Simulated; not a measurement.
# Pulling apart: 1,4-phenylene with amine ends, between Au (111) faces with adatoms, part 3 of 6

When does the contact break, and what does it conduct before?

DFT PBE, plane waves, PAW; relaxation of a junction, electrodes held but for their tips (the session's first sound run).

So far, conductance of the junction (G₀): step 3 (transmission, displacement -1.2 Å) 0.0440.

## (5) Transmission between the leads, displacement -0.6 Å

This step: DFT PBE, plane waves, PAW; transmission of a junction between electrodes.

The transmission is computed for this geometry in the same way.

Input file input.yaml:

```yaml
crystal:
  lattice:
    - [8.8246926292, 0.0, 0.0]
    - [4.4123463146, 7.6424079975, 0.0]
    - [0.0, 0.0, 21.2561017437]
  atoms:
    - { symbol: Au, position: [0.833333333, 0.833333333, 0.0] }
    - { symbol: Au, position: [0.833333333, 0.166666667, 0.0] }
    - { symbol: Au, position: [0.833333333, 0.5, 0.0] }
    - { symbol: Au, position: [0.166666667, 0.833333333, 0.0] }
    - { symbol: Au, position: [0.166666667, 0.166666667, 0.0] }
    - { symbol: Au, position: [0.166666667, 0.5, 0.0] }
    - { symbol: Au, position: [0.5, 0.833333333, 0.0] }
    - { symbol: Au, position: [0.5, 0.166666667, 0.0] }
    - { symbol: Au, position: [0.5, 0.5, 0.0] }
    - { symbol: Au, position: [0.944444444, 0.944444444, 0.112992361] }
    - { symbol: Au, position: [0.944444444, 0.277777778, 0.112992361] }
    - { symbol: Au, position: [0.944444444, 0.611111111, 0.112992361] }
    - { symbol: Au, position: [0.277777778, 0.944444444, 0.112992361] }
    - { symbol: Au, position: [0.277777778, 0.277777778, 0.112992361] }
    - { symbol: Au, position: [0.277777778, 0.611111111, 0.112992361] }
    - { symbol: Au, position: [0.611111111, 0.944444444, 0.112992361] }
    - { symbol: Au, position: [0.611111111, 0.277777778, 0.112992361] }
    - { symbol: Au, position: [0.611111111, 0.611111111, 0.112992361] }
    - { symbol: Au, position: [0.055555556, 0.055555556, 0.225984722] }
    - { symbol: Au, position: [0.055555556, 0.388888889, 0.225984722] }
    - { symbol: Au, position: [0.055555556, 0.722222222, 0.225984722] }
    - { symbol: Au, position: [0.388888889, 0.055555556, 0.225984722] }
    - { symbol: Au, position: [0.388888889, 0.388888889, 0.225984722] }
    - { symbol: Au, position: [0.388888889, 0.722222222, 0.225984722] }
    - { symbol: Au, position: [0.722222222, 0.055555556, 0.225984722] }
    - { symbol: Au, position: [0.722222222, 0.388888889, 0.225984722] }
    - { symbol: Au, position: [0.722222222, 0.722222222, 0.225984722] }
    - { symbol: Au, position: [0.4954492356, 0.5091062035, 0.3281933603] }
    - { symbol: "N", position: [0.5579050233, 0.3839564897, 0.4265319089] }
    - { symbol: C, position: [0.5010152542, 0.4976669387, 0.4802991502] }
    - { symbol: C, position: [0.6083206365, 0.5563096545, 0.5060712391] }
    - { symbol: C, position: [0.5476656498, 0.6788021366, 0.5544872011] }
    - { symbol: C, position: [0.373684506, 0.7522320463, 0.5771259111] }
    - { symbol: C, position: [0.2729776454, 0.6791207688, 0.5543586147] }
    - { symbol: C, position: [0.3348817464, 0.5566063266, 0.5059540543] }
    - { symbol: "N", position: [0.2983527162, 0.9029735592, 0.6129994545] }
    - { symbol: H, position: [0.6907602621, 0.3053519915, 0.425439141] }
    - { symbol: H, position: [0.5035493538, 0.3054473851, 0.425393114] }
    - { symbol: H, position: [0.7402993744, 0.5074035895, 0.4878005816] }
    - { symbol: H, position: [0.6311788877, 0.7268416031, 0.5729341615] }
    - { symbol: H, position: [0.1413048357, 0.7273598267, 0.5727174859] }
    - { symbol: H, position: [0.2517125311, 0.5079254967, 0.4875891709] }
    - { symbol: H, position: [0.3816512819, 0.9265202224, 0.6389043275] }
    - { symbol: H, position: [0.191398153, 0.926668156, 0.6388647767] }
    - { symbol: Au, position: [0.5004246194, 0.499263501, 0.6717610236] }
    - { symbol: Au, position: [0.277777778, 0.277777778, 0.774015278] }
    - { symbol: Au, position: [0.277777778, 0.611111111, 0.774015278] }
    - { symbol: Au, position: [0.277777778, 0.944444444, 0.774015278] }
    - { symbol: Au, position: [0.611111111, 0.277777778, 0.774015278] }
    - { symbol: Au, position: [0.611111111, 0.611111111, 0.774015278] }
    - { symbol: Au, position: [0.611111111, 0.944444444, 0.774015278] }
    - { symbol: Au, position: [0.944444444, 0.277777778, 0.774015278] }
    - { symbol: Au, position: [0.944444444, 0.611111111, 0.774015278] }
    - { symbol: Au, position: [0.944444444, 0.944444444, 0.774015278] }
    - { symbol: Au, position: [0.388888889, 0.388888889, 0.887007639] }
    - { symbol: Au, position: [0.388888889, 0.722222222, 0.887007639] }
    - { symbol: Au, position: [0.388888889, 0.055555556, 0.887007639] }
    - { symbol: Au, position: [0.722222222, 0.388888889, 0.887007639] }
    - { symbol: Au, position: [0.722222222, 0.722222222, 0.887007639] }
    - { symbol: Au, position: [0.722222222, 0.055555556, 0.887007639] }
    - { symbol: Au, position: [0.055555556, 0.388888889, 0.887007639] }
    - { symbol: Au, position: [0.055555556, 0.722222222, 0.887007639] }
    - { symbol: Au, position: [0.055555556, 0.055555556, 0.887007639] }
kpoints:
  mp_grid: { grid: [4, 4, 1] }
scf:
  occupations: { method: fermi_dirac, width: 0.1 }
hamiltonian:
  xc: pbe
output:
  transmission:
    leads: [[54, 8]]
    e_range: [-0.42, 0.42]
    de: 0.035
    kmesh: [4, 4]
  write_potential: true
  write_density: true
  volumetric_format: npy
```

On the command line:

```
$ dft run input.yaml --threads 16 --pin off --max-ram 61440MiB --backend cuda --events-out ev --progress --plain --runs-dir out --max-vram 78GiB
```

Numbers of over 12 decimals in the logs are rounded to 6 here.

What it wrote:

```text
[...]
Crystal: 63 atoms, lattice volume = 1433.552 Å³
Basis set: ecut = 420 eV, 28025 PW (Γ)
Bands: 561, of which v1, the nominal top of the filled ones, is band 468 counted from 1 (467 counted from 0)
Symmetry: 1 space group operations
[...]
k-points: 10 of 16 (time reversal used)
[...]
SCF iter   1: F=—  HF=-620413.907514 eV  |F-HF|=—  |Δ(HF+E_count)|=         —  Δρ=3.93e-3  dr2=3.11e0  ethr=1.77e-3  ⟨swp⟩=5.1  Hψ=19741  notcnv=0  defer=573
[...]
SCF iter   9: F=-620413.761180 eV  HF=-620413.761180 eV  |F-HF|=8.73e-9  |Δ(HF+E_count)|=   9.69e-8  Δρ=1.26e-6  dr2=2.76e-8  ethr=1.07e-11  ⟨swp⟩=12.9  Hψ=24170  notcnv=0
SCF 1 converged in 9 iterations: F = -620413.761180 eV  dr2 = 2.76e-8
[...]
transmission: 28 of 280 steps passed
transmission: 56 of 280 steps passed
[...]
transmission: 259 of 280 steps passed
[...]
SCF converged after 9 iterations
[...]
--- Transmission ---
  basis      : 595 plane waves across, 28 finite elements along
  points     : 10, standing for a mesh of 4 x 4
  on the GPU : 10 of these points
[...]
filled         : 45.3 meV under the level at which it is neutral
    channels       : 7.687500e0 a spin
[...]
junction   : crystal 0 to crystal 0, 0.50 to 19.36 Å
    transmission   : 4.185775e-2 a spin
[...]
resistance     : 2.0294e-1 Ω µm² beyond half of each lead's own
```

Run time: 2.3 min. Hardware: 1 × NVIDIA GB200 with 16 threads of Arm Neoverse V2, shared host; peak memory 10 GiB.

Numbers from this step:

```
energy at zero smearing                                      : -620413.5019 eV
transmission at the energy nearest the Fermi level, one spin : 0.04186
step of the lead's Hamiltonian                               : 46.2 meV
conductance of the junction                                  : 0.04265 G₀
conductance of the bulk lead, a 3×3 cell, mean over the mesh : 7.650 G₀
```

Transmission, one spin against energy, zero at the Fermi level:

energy (eV), transmission, one spin and a bar from the least value:
```
   -0.420     0.0679 ##############################
   -0.385     0.0636 ###########################
   -0.350     0.0603 #########################
   -0.315     0.0578 ########################
   -0.280     0.0657 #############################
   -0.245     0.0540 ######################
   -0.210     0.0514 ####################
   -0.175     0.0674 ##############################
   -0.140     0.0481 ##################
   -0.105     0.0461 #################
   -0.070     0.0476 ##################
   -0.035     0.0436 ###############
    0.000     0.0419 ##############
    0.035     0.0405 ##############
    0.070     0.0401 #############
    0.105     0.0404 ##############
    0.140     0.0388 #############
    0.175     0.0387 #############
    0.210     0.0384 ############
    0.245     0.0401 #############
    0.280     0.0237 ####
    0.315     0.0199 #
    0.350     0.0187 #
    0.385     0.0180 
    0.420     0.0177
```

The conductance is 0.0427 G₀. The conductance is 0.97 times that of the last run that gave one. The lead's Hamiltonian steps by 46.2 meV, which the program calls too much for a lead. The largest term of the program's error estimate is 65 %, from the steps of its leads' Hamiltonians or their offsets.

## (6) Relaxation of the scattering region, displacement 0 Å

This step: DFT PBE, plane waves, PAW; relaxation of a junction, electrodes held but for their tips.

The electrodes are moved to a displacement of 0 Å, starting from the last relaxed geometry, with the added length put in thirds behind each tip atom and into one gap between the tips; the free atoms then relax.

The cell differs from the one that the last finished run ended in (c 21.256 → 21.856 Å).

Input file input.yaml:

```yaml
crystal:
  lattice:
    - [8.8246926292, 0.0, 0.0]
    - [4.4123463146, 7.6424079975, 0.0]
    - [0.0, 0.0, 21.8561017437]
  atoms:
    - { symbol: Au, position: [0.833333333, 0.833333333, 0.0] }
    - { symbol: Au, position: [0.833333333, 0.166666667, 0.0] }
    - { symbol: Au, position: [0.833333333, 0.5, 0.0] }
    - { symbol: Au, position: [0.166666667, 0.833333333, 0.0] }
    - { symbol: Au, position: [0.166666667, 0.166666667, 0.0] }
    - { symbol: Au, position: [0.166666667, 0.5, 0.0] }
    - { symbol: Au, position: [0.5, 0.833333333, 0.0] }
    - { symbol: Au, position: [0.5, 0.166666667, 0.0] }
    - { symbol: Au, position: [0.5, 0.5, 0.0] }
    - { symbol: Au, position: [0.944444444, 0.944444444, 0.109890462] }
    - { symbol: Au, position: [0.944444444, 0.277777778, 0.109890462] }
    - { symbol: Au, position: [0.944444444, 0.611111111, 0.109890462] }
    - { symbol: Au, position: [0.277777778, 0.944444444, 0.109890462] }
    - { symbol: Au, position: [0.277777778, 0.277777778, 0.109890462] }
    - { symbol: Au, position: [0.277777778, 0.611111111, 0.109890462] }
    - { symbol: Au, position: [0.611111111, 0.944444444, 0.109890462] }
    - { symbol: Au, position: [0.611111111, 0.277777778, 0.109890462] }
    - { symbol: Au, position: [0.611111111, 0.611111111, 0.109890462] }
    - { symbol: Au, position: [0.055555556, 0.055555556, 0.219780924] }
    - { symbol: Au, position: [0.055555556, 0.388888889, 0.219780924] }
    - { symbol: Au, position: [0.055555556, 0.722222222, 0.219780924] }
    - { symbol: Au, position: [0.388888889, 0.055555556, 0.219780924] }
    - { symbol: Au, position: [0.388888889, 0.388888889, 0.219780924] }
    - { symbol: Au, position: [0.388888889, 0.722222222, 0.219780924] }
    - { symbol: Au, position: [0.722222222, 0.055555556, 0.219780924] }
    - { symbol: Au, position: [0.722222222, 0.388888889, 0.219780924] }
    - { symbol: Au, position: [0.722222222, 0.722222222, 0.219780924] }
    - { symbol: Au, position: [0.495449236, 0.509106203, 0.328334464] }
    - { symbol: "N", position: [0.557905023, 0.38395649, 0.423973395] }
    - { symbol: C, position: [0.501015254, 0.497666939, 0.476264602] }
    - { symbol: C, position: [0.608320637, 0.556309655, 0.501329188] }
    - { symbol: C, position: [0.54766565, 0.678802137, 0.548416021] }
    - { symbol: C, position: [0.373684506, 0.752232046, 0.570433247] }
    - { symbol: C, position: [0.272977645, 0.679120769, 0.548290965] }
    - { symbol: C, position: [0.334881746, 0.556606327, 0.501215221] }
    - { symbol: "N", position: [0.298352716, 0.902973559, 0.60532198] }
    - { symbol: H, position: [0.690760262, 0.305351992, 0.422910626] }
    - { symbol: H, position: [0.503549354, 0.305447385, 0.422865862] }
    - { symbol: H, position: [0.740299374, 0.507403589, 0.483560102] }
    - { symbol: H, position: [0.631178888, 0.726841603, 0.566356571] }
    - { symbol: H, position: [0.141304836, 0.727359827, 0.566145843] }
    - { symbol: H, position: [0.251712531, 0.507925497, 0.483354495] }
    - { symbol: H, position: [0.381651282, 0.926520222, 0.639666467] }
    - { symbol: H, position: [0.191398153, 0.926668156, 0.639628002] }
    - { symbol: Au, position: [0.500424619, 0.499263501, 0.671621172] }
    - { symbol: Au, position: [0.277777778, 0.277777778, 0.780219076] }
    - { symbol: Au, position: [0.277777778, 0.611111111, 0.780219076] }
    - { symbol: Au, position: [0.277777778, 0.944444444, 0.780219076] }
    - { symbol: Au, position: [0.611111111, 0.277777778, 0.780219076] }
    - { symbol: Au, position: [0.611111111, 0.611111111, 0.780219076] }
    - { symbol: Au, position: [0.611111111, 0.944444444, 0.780219076] }
    - { symbol: Au, position: [0.944444444, 0.277777778, 0.780219076] }
    - { symbol: Au, position: [0.944444444, 0.611111111, 0.780219076] }
    - { symbol: Au, position: [0.944444444, 0.944444444, 0.780219076] }
    - { symbol: Au, position: [0.388888889, 0.388888889, 0.890109538] }
    - { symbol: Au, position: [0.388888889, 0.722222222, 0.890109538] }
    - { symbol: Au, position: [0.388888889, 0.055555556, 0.890109538] }
    - { symbol: Au, position: [0.722222222, 0.388888889, 0.890109538] }
    - { symbol: Au, position: [0.722222222, 0.722222222, 0.890109538] }
    - { symbol: Au, position: [0.722222222, 0.055555556, 0.890109538] }
    - { symbol: Au, position: [0.055555556, 0.388888889, 0.890109538] }
    - { symbol: Au, position: [0.055555556, 0.722222222, 0.890109538] }
    - { symbol: Au, position: [0.055555556, 0.055555556, 0.890109538] }
kpoints:
  mp_grid: { grid: [2, 2, 1] }
scf:
  occupations: { method: fermi_dirac, width: 0.1 }
hamiltonian:
  xc: pbe
relax:
  constraints:
    - { sites: [0, 1, 2, 3, 4, 5, 6, 7, 8, 9, 10, 11, 12, 13, 14, 15, 16, 17, 18, 19, 20, 21, 22, 23, 24, 25, 26, 45, 46, 47, 48, 49, 50, 51, 52, 53, 54, 55, 56, 57, 58, 59, 60, 61, 62] }
  f_tol: 0.05
  max_steps: 45
```

What it wrote:

```text
[...]
Crystal: 63 atoms, lattice volume = 1474.017 Å³
Basis set: ecut = 420 eV, 28879 PW (Γ), exchange–correlation on 120×120×300 points (8 copies of the dense FFT grid, shifted against one another)
Bands: 561, of which v1, the nominal top of the filled ones, is band 468 counted from 1 (467 counted from 0)
Symmetry: 1 space group operations
[...]
k-points: 4
[...]
- { symbol: H, position: [0.726227, 0.535365, 0.475488] }
    - { symbol: H, position: [0.621608, 0.745226, 0.561217] }
    - { symbol: H, position: [0.132146, 0.746082, 0.560887] }
    - { symbol: H, position: [0.237542, 0.536229, 0.475157] }
    - { symbol: H, position: [0.388228, 0.913075, 0.635078] }
    - { symbol: H, position: [0.197802, 0.913350, 0.634967] }
[...]
- { symbol: Au, position: [0.722222, 0.055555556, 0.890110] }
    - { symbol: Au, position: [0.055556, 0.388889, 0.890110] }
    - { symbol: Au, position: [0.055556, 0.722222, 0.890110] }
    - { symbol: Au, position: [0.055556, 0.055555556, 0.890110] }
[key lines of the parts left out:]
SCF converged after 8 iterations
```

Elapsed: 7.2 s, on 1 × NVIDIA GB200 with 16 threads; peak memory 1.6 GiB; 22 s of CPU time.

Relaxation path:

| step | energy less that of the first step (eV) | largest force component (eV/Å) |
| --- | --- | --- |
| 1 | 0.0000 | 5.0228 |
| 2 | -0.6805 | 2.4439 |
| 3 | -0.7865 | 0.9790 |
| 4 | -0.8132 | 0.3055 |
| 5 | -0.8192 | 0.0525 |
| 6 | -0.8208 | 0.0250 |

The atoms that moved most (Å):

| atom | dx | dy | dz | length |
| --- | --- | --- | --- | --- |
| H42 | 0.000 | 0.216 | -0.179 | 0.281 |
| H39 | -0.001 | 0.214 | -0.176 | 0.277 |
| C35 | 0.000 | 0.198 | -0.162 | 0.256 |
| C31 | -0.002 | 0.196 | -0.161 | 0.254 |
| C30 | 0.000 | 0.195 | -0.161 | 0.253 |
| N29 | 0.000 | 0.169 | -0.149 | 0.226 |
| Au45 | 0.000 | -0.012 | 0.214 | 0.214 |
| C34 | 0.002 | 0.164 | -0.133 | 0.211 |

The largest force component on a free atom ends at 0.025 eV/Å, under the limit of 0.05. 

## (7) Transmission, displacement 0 Å

This step: DFT PBE, plane waves, PAW; transmission of a junction between electrodes.

The transmission is computed for this geometry in the same way.

input.yaml, as its differences from that of step 6:

```diff
@@ -33,20 +33,20 @@
     - { symbol: Au, position: [0.722222222, 0.722222222, 0.219780924] }
-    - { symbol: Au, position: [0.495449236, 0.509106203, 0.328334464] }
-    - { symbol: "N", position: [0.557905023, 0.38395649, 0.423973395] }
-    - { symbol: C, position: [0.501015254, 0.497666939, 0.476264602] }
-    - { symbol: C, position: [0.608320637, 0.556309655, 0.501329188] }
-    - { symbol: C, position: [0.54766565, 0.678802137, 0.548416021] }
-    - { symbol: C, position: [0.373684506, 0.752232046, 0.570433247] }
-    - { symbol: C, position: [0.272977645, 0.679120769, 0.548290965] }
-    - { symbol: C, position: [0.334881746, 0.556606327, 0.501215221] }
-    - { symbol: "N", position: [0.298352716, 0.902973559, 0.60532198] }
-    - { symbol: H, position: [0.690760262, 0.305351992, 0.422910626] }
-    - { symbol: H, position: [0.503549354, 0.305447385, 0.422865862] }
-    - { symbol: H, position: [0.740299374, 0.507403589, 0.483560102] }
-    - { symbol: H, position: [0.631178888, 0.726841603, 0.566356571] }
-    - { symbol: H, position: [0.141304836, 0.727359827, 0.566145843] }
-    - { symbol: H, position: [0.251712531, 0.507925497, 0.483354495] }
-    - { symbol: H, position: [0.381651282, 0.926520222, 0.639666467] }
-    - { symbol: H, position: [0.191398153, 0.926668156, 0.639628002] }
-    - { symbol: Au, position: [0.500424619, 0.499263501, 0.671621172] }
+    - { symbol: Au, position: [0.4938466491, 0.5123042532, 0.3196380855] }
+    - { symbol: "N", position: [0.5467768747, 0.406131536, 0.4171502987] }
+    - { symbol: C, position: [0.4881824274, 0.523223128, 0.4689007954] }
+    - { symbol: C, position: [0.5953016993, 0.5820074106, 0.4939686731] }
+    - { symbol: C, position: [0.5366237684, 0.7000616497, 0.5424015222] }
+    - { symbol: C, position: [0.3665919711, 0.7662294608, 0.5666228138] }
+    - { symbol: C, position: [0.2625148283, 0.7005487586, 0.5422130514] }
+    - { symbol: C, position: [0.3219833736, 0.5824882328, 0.4937862293] }
+    - { symbol: "N", position: [0.2994295451, 0.9005406862, 0.6091589005] }
+    - { symbol: H, position: [0.6796514081, 0.3268754928, 0.4175772864] }
+    - { symbol: H, position: [0.4930455494, 0.3269731021, 0.4175209718] }
+    - { symbol: H, position: [0.7262272474, 0.5353648368, 0.475488116] }
+    - { symbol: H, position: [0.6216082855, 0.7452260676, 0.561217289] }
+    - { symbol: H, position: [0.1321462385, 0.7460817906, 0.5608869301] }
+    - { symbol: H, position: [0.2375421802, 0.5362289028, 0.4751566231] }
+    - { symbol: H, position: [0.3882284559, 0.9130751356, 0.6350782733] }
+    - { symbol: H, position: [0.1978023867, 0.913349539, 0.6349669852] }
+    - { symbol: Au, position: [0.5011425002, 0.4977454647, 0.6814036269] }
     - { symbol: Au, position: [0.277777778, 0.277777778, 0.780219076] }
@@ -70,3 +70,3 @@
 kpoints:
-  mp_grid: { grid: [2, 2, 1] }
+  mp_grid: { grid: [4, 4, 1] }
 scf:
@@ -75,6 +75,10 @@
   xc: pbe
-relax:
-  constraints:
-    - { sites: [0, 1, 2, 3, 4, 5, 6, 7, 8, 9, 10, 11, 12, 13, 14, 15, 16, 17, 18, 19, 20, 21, 22, 23, 24, 25, 26, 45, 46, 47, 48, 49, 50, 51, 52, 53, 54, 55, 56, 57, 58, 59, 60, 61, 62] }
-  f_tol: 0.05
-  max_steps: 45
+output:
+  transmission:
+    leads: [[54, 8]]
+    e_range: [-0.42, 0.42]
+    de: 0.035
+    kmesh: [4, 4]
+  write_potential: true
+  write_density: true
+  volumetric_format: npy
```

What it wrote:

```text
[...]
Crystal: 63 atoms, lattice volume = 1474.017 Å³
Basis set: ecut = 420 eV, 28879 PW (Γ)
Bands: 561, of which v1, the nominal top of the filled ones, is band 468 counted from 1 (467 counted from 0)
Symmetry: 1 space group operations
[...]
k-points: 10 of 16 (time reversal used)
[...]
transmission: 297 of 330 steps passed
[...]
SCF converged after 9 iterations
[...]
--- Transmission ---
  basis      : 595 plane waves across, 33 finite elements along
  points     : 10, standing for a mesh of 4 x 4
  on the GPU : 10 of these points
[...]
filled         : 45.0 meV under the level at which it is neutral
    channels       : 7.687500e0 a spin
[...]
junction   : crystal 0 to crystal 0, 0.50 to 19.96 Å
    transmission   : 1.510591e-2 a spin
[...]
resistance     : 5.6421e-1 Ω µm² beyond half of each lead's own
```

It took 2.3 min on 1 × NVIDIA GB200 with 16 threads; peak memory 11 GiB.

Transmission, one spin against energy, zero at the Fermi level:

| energy (eV) | transmission, one spin |
| --- | --- |
| -0.420 | 0.0321 |
| -0.385 | 0.0291 |
| -0.350 | 0.0264 |
| -0.315 | 0.0240 |
| -0.280 | 0.0271 |
| -0.245 | 0.0214 |
| -0.210 | 0.0201 |
| -0.175 | 0.0262 |
| -0.140 | 0.0181 |
| -0.105 | 0.0173 |
| -0.070 | 0.0181 |
| -0.035 | 0.0159 |
| 0.000 | 0.0151 |
| 0.035 | 0.0144 |
| 0.070 | 0.0142 |
| 0.105 | 0.0142 |
| 0.140 | 0.0134 |
| 0.175 | 0.0132 |
| 0.210 | 0.0129 |
| 0.245 | 0.0128 |
| 0.315 | 0.00722 |
| 0.350 | 0.00662 |
| 0.385 | 0.00630 |
| 0.420 | 0.00615 |

The conductance is 0.0154 G₀. The conductance is 0.36 times that of the last run that gave one. The lead's Hamiltonian steps by 45.7 meV, which the program calls too much for a lead. The largest term of the program's error estimate is 49 %, from the k-mesh.

(Continued in part 4 of 6.)

[Logs are printed without paths, hosts, clocks, repeated set-up lines and the standing remarks that a program may print on its own settings, such as how far it seeks lower states.]

[Hosts, paths, dates, database ids (printed as entryN), source tags and the programs' standing remarks are cut or masked in the printed files.]
